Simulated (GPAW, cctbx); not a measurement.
## Bonding in WO2 as X-rays see it

Aim: compute the bonding part of the density of WO2, find which reflections carry it, and see how it biases an ordinary refinement.

The structure was built from the rutile structure type, with a starting volume within about 10 % of a database entry's, and then relaxed; it need not be the stable form. All numbers below are calculated.

**1. Relax the structure**

The density hangs on the geometry, so cell and atoms are relaxed first, with the symmetry held. The cutoff is set higher than for the density because stress converges slowly with plane waves.

Settings: GPAW 26.7.0, PBE, 900 eV, 5×3×3 k-points (along the axes of the calculation cell), Fermi–Dirac width 0.05 eV, BFGS to 0.03 eV/Å.

```text
cell
1.0
     0.000000000    0.000000000    3.148991840
     4.771199757    0.000000000    0.000000000
     0.000000000    4.771199757    0.000000000
W O
2 4
Direct
0.000000000 0.000000000 0.000000000
0.500000000 0.500000000 0.500000000
0.000000000 0.304000000 0.304000000
0.000000000 0.696000000 0.696000000
0.500000000 0.196000000 0.804000000
0.500000000 0.804000000 0.196000000
```

```console
$ OMP_NUM_THREADS=1 mpirun -n 4 gpaw python run.py > gpaw.log
```

```text
BFGS:    0      -53.786913        1.490191
BFGS:    1      -53.872713        1.510916
BFGS:    2      -54.171203        1.668461
BFGS:    3      -54.250308        1.589523
...
BFGS:   11      -55.288876        0.268885
BFGS:   12      -55.294009        0.092865
BFGS:   13      -55.294680        0.010508
cell  2.6890 5.0073 5.0073  90.00 90.00 90.00
volume 67.422 A^3, largest force 0.006 eV/A, largest stress 0.15 GPa
```

The cell moved far, while the k-mesh and basis were chosen for the start, so the final shape may be somewhat biased.

After 13 steps the volume has changed by -5.9 % and the energy by -1.508 eV; the largest stress left is 0.15 GPa. It took 2 min on 4 cores of AMD EPYC 7B13 (Zen 3) (shared host), peak memory 1.1 GiB.

Relaxed structure: P4_2/mnm (no. 136), a = 5.0073 Å, b = 5.0073 Å, c = 2.6890 Å, α = 90.00°, β = 90.00°, γ = 90.00°.

| atom | mult. | x | y | z |
| --- | --- | --- | --- | --- |
| W1 | 2 | 0 | 0 | 0 |
| O1 | 4 | 0.2786 | 0.2786 | 0 |

**2. The all-electron density**

X-rays see the whole electron density, so the PAW density is rebuilt with its core regions. Subtracting spherical free atoms from the same code cancels the cores and leaves the deformation density Δρ, the part due to bonding.

Settings: PBE, 550 eV, 7×4×4 k-points (along the axes of the calculation cell), Fermi–Dirac width 0.05 eV; primitive cell of 6 atoms.

```console
$ OMP_NUM_THREADS=1 mpirun -n 4 gpaw python run.py > gpaw.log
```

```text
|iter:   1|       0s |  -59.863593 | -0.04 |       |
|iter:   2|       0s |  -58.106941 | -1.73 | -0.90 |
|iter:   3|       1s |  -54.350135 | -0.61 | -0.96 |
...
|iter:   8|      11s |  -54.343152c| -5.77 | -3.20 |
|iter:   9|      11s |  -54.343159c| -6.99 | -3.85 |
|iter:  10|      12s |  -54.343161c| -7.85c| -4.42c|
```

```text
grid (30, 56, 56)  electrons 180.000  moved by bonding 1.658 e
deformation density beyond 0.5 A of the nuclei: max 0.278, min -0.239 e/A^3
atom        x       y       z   Voronoi charge  moment
W 1    0.0000  0.0000  0.0000      0.405       0.00
W 2    0.5000  0.5000  0.5000      0.405       0.00
O 3    0.0000  0.2786  0.2786     -0.203       0.00
O 4    0.0000  0.7214  0.7214     -0.203       0.00
O 5    0.5000  0.2214  0.7786     -0.203       0.00
O 6    0.5000  0.7786  0.2214     -0.203       0.00
mean inner potential of superposed free atoms 23.407 V
total magnetic moment 0.000 muB
```

Deformation density in a plane through the shortest contact of the W atom at the origin, in 0.01 e/Å³ (clipped at ±99); x from -1.6 to 3.6 Å, y from 2.4 down to -2.4 Å:

```text
 -2  -1   2  10   .   .  13   4  -1  -2  -2  -2   1   6   .   .
 -2  -1   2   9   .   .  10   3  -1  -2  -2  -2   0   7  22  23
 -3  -2   1   7  16  15  11   3  -2  -2  -3  -3  -2   2   9  12
 -2  -3  -3   2   9  10   4  -2  -3  -2  -2  -2  -3  -5  -5  -4
  4   0  -6 -11 -16 -17 -12  -7  -2   3   4   6   4  -4  -4   0
 16  11  -6 -10  -5   .  -6 -10   8  17   .  11  12   4   1   4
  .  20  -7 -19   .   . -12 -14  14  24   .   .  12   7   4   6
 16  11  -6 -10  -5   .  -6 -10   8  17   .  11  12   4   1   4
  4   0  -6 -11 -16 -17 -12  -7  -2   3   4   6   4  -4  -4   0
 -2  -3  -3   2   9  10   4  -2  -3  -2  -2  -2  -3  -5  -5  -4
 -3  -2   1   7  16  15  11   3  -2  -2  -3  -3  -2   2   9  12
 -2  -1   2   9   .   .  10   3  -1  -2  -2  -2   0   7  22  23
 -2  -1   2  10   .   .  13   4  -1  -2  -2  -2   1   6   .   .
```

Atoms in or within 0.15 Å of the plane: W (0.0, 0.0), O (2.0, 0.0), O (0.0, 2.1), O (0.0, -2.1) Å. Dots mark points within about 0.45 Å of a nucleus; large values next to them are atomic features.

O gains most (-0.20 e) and W loses most (+0.41 e), as electronegativity suggests. Such charges fall far short of formal ones, since overlapping free atoms already put density on their neighbours. Along the shortest contact from the W atom at the map's origin, W–O at 1.97 Å, Δρ is 0.00 e/Å³ at the midpoint and highest, +0.28, 1.39 Å from W (points within 0.5 Å of a nucleus left out): little sits at the middle, as in a polar contact, whose build-up shifts to the more electronegative atom. At the midpoints of other shortest contacts it is +0.06 (W–W, 2.69 Å) and -0.01 (O–O, 2.69 Å) e/Å³. Point values carry grid noise of about 0.01 e/Å³. The run needed 10 iterations, 22 s.

**3. Structure factors**

The Fourier components of Δρ, added to those of the free atoms, give the static X-ray structure factors; the Mott–Bethe relation turns them into the Fourier components V of the potential that fast electrons feel.

```text
static structure factors of the conventional cell: F in electrons, V (Mott-Bethe) in volts
   h  k  l      d  |F| table  |F| free   |F| DFT   change   |V| free  |V| DFT  change %
   1  1  0  3.5407   134.448   134.389   134.322   -0.068    12.472   12.529      0.5
   2  0  0  2.5036   103.949   103.955   102.975   -0.980     6.005    6.422      7.0
   1  0  1  2.3690   119.515   119.382   118.932   -0.449     8.736    8.907      2.0
   2  1  0  2.2393     7.248     7.203     7.498    0.295     1.321    1.220     -7.6
   1  1  1  2.1414    19.626    19.510    20.347    0.836     3.575    3.314     -7.3
   2  2  0  1.7703   128.695   128.385   129.048    0.663    10.154   10.012     -1.4
   2  1  1  1.7208   115.245   114.987   114.944   -0.043     7.724    7.732      0.1
   3  1  0  1.5834   107.626   107.406   107.437    0.032     6.419    6.413     -0.1
   2  2  1  1.4787     1.793     1.791     1.811    0.020     0.323    0.320     -0.9
   3  0  1  1.4181   111.371   111.210   111.196   -0.014     7.276    7.278      0.0
   3  2  0  1.3888     4.085     4.087     4.114    0.026     0.731    0.727     -0.5
   3  1  1  1.3645    11.203    11.214    11.336    0.122     2.000    1.985     -0.8
   0  0  2  1.3445   114.879   114.769   114.876    0.108     8.016    8.003     -0.2
   1  1  2  1.2569    99.036    98.953    99.005    0.052     5.378    5.372     -0.1
```

The largest X-ray change is -0.98 e on 200, 0.9 % of |F|. For electrons V goes as (Z − F)/g², so a change of F counts against Z − F, which is small at low angle and wherever the atoms' terms cancel: |V| of 210 moves by -7.6 % (1.32 to 1.22 V) against +4.1 % in |F|. The last three rows change by 0.12 e or less, against 0.98 e at the top: the effect is concentrated at low angle. The tabulated Hartree–Fock atoms differ from the free DFT atoms by up to 0.31 e, so the choice of reference atom matters too.

**4. How cheap can the run be?**

Cutoff and k-mesh: one is changed at a time, to find what the result needs.

| run | ΔF 200 (e) | ΔF 111 (e) | ΔF 220 (e) | q(O) (e) | moved (e) | time |
| --- | --- | --- | --- | --- | --- | --- |
| 550 eV 7×4×4 | -0.980 | +0.836 | +0.663 | -0.203 | 1.658 | 22 s |
| 250 eV 7×4×4 | -0.426 | +0.195 | -0.010 | -0.155 | 2.454 | 7.9 s |
| 350 eV 7×4×4 | -0.850 | +0.688 | +0.502 | -0.194 | 1.738 | 10 s |
| 750 eV 7×4×4 | -0.985 | +0.842 | +0.670 | -0.200 | 1.613 | 19 s |
| 550 eV 3×2×2 | -1.024 | +0.863 | +0.528 | -0.204 | 1.610 | 8.9 s |
| 550 eV 5×3×3 | -0.942 | +0.818 | +0.783 | -0.202 | 1.767 | 10 s |

Within 0.02 e of the base on all three: 750 eV 7×4×4. The largest error, 0.673 e, comes with 250 eV 7×4×4. The moved charge is off by up to 48 % among these runs. Times are from shared hosts.

**5. Refining ordinary atoms against data with bonding**

Routine crystallography fits spherical atoms. To see the bias, intensities are simulated from tabulated atoms plus the DFT change ΔF, so that bonding alone can misfit (4166 reflections of the full sphere, merged to the counts below, to 0.4 Å, 0.5 % proportional noise plus counting noise, assumed isotropic U as listed, Δρ smeared by the mean U) and refined with cctbx over different ranges.

| range | data | R1 | GooF | U W1 (true 0.003) | U O1 (true 0.0062) | largest shift (Å) | Δρ max, min (e/Å³) |
| --- | --- | --- | --- | --- | --- | --- | --- |
| all data | 332 | 0.0029 | 1.13 | 0.0030 | 0.0062 | 0.0002 | 0.56, -0.39 |
| low resolution, d > 0.84 | 43 | 0.0032 | 1.92 | 0.0030 | 0.0063 | 0.0018 | 0.28, -0.13 |
| high order, d < 0.75 | 273 | 0.0029 | 0.97 | 0.0030 | 0.0061 | 0.0002 | 0.48, -0.31 |
| occupancies free, d > 0.7 | 69 | 0.0024 | 1.44 | 0.0030 | 0.0074 | 0.0016 | 0.27, -0.18 |

With all data GooF is 1.13, diluted by the many high-angle data; the misfit shows at low resolution; the top residual peak lies 0.37 Å from O and 1.60 Å from W. No U is off by more than 3 s.u. at low resolution. With W1 held at 1 and the scale free, the other occupancies refine to O1 1.031(0.007), on sites that are all full: they absorb part of the misfit, and only ratios to the fixed site mean anything.

**6. Answer**

Bonding moves 1.66 e in the primitive cell of WO2 and changes the structure factors of the conventional cell in the table above by at most 0.98 e (200, 0.9 %), and among reflections above 2 % of the strongest by up to 4.3 % (111). The shortest bond, W–O, has Δρ = 0.00 e/Å³ at its midpoint, low for a shared bond; with the charge transfer this is a polar contact. Within 0.02 e of the base on all three: 750 eV 7×4×4. The largest error, 0.673 e, comes with 250 eV 7×4×4. The moved charge is off by up to 48 % among these runs. With all data GooF is 1.13, diluted by the many high-angle data. Limits: static density, frozen cores, no spin–orbit coupling.

[Outputs are excerpts: Python notices, other lines and further rows are left out; steps that failed or that the build refused (PBEsol, TPSS) are not shown.]

[Logs are printed without paths, hosts, clocks, repeated set-up lines and the standing remarks that a program may print on its own settings, such as how far it seeks lower states.]
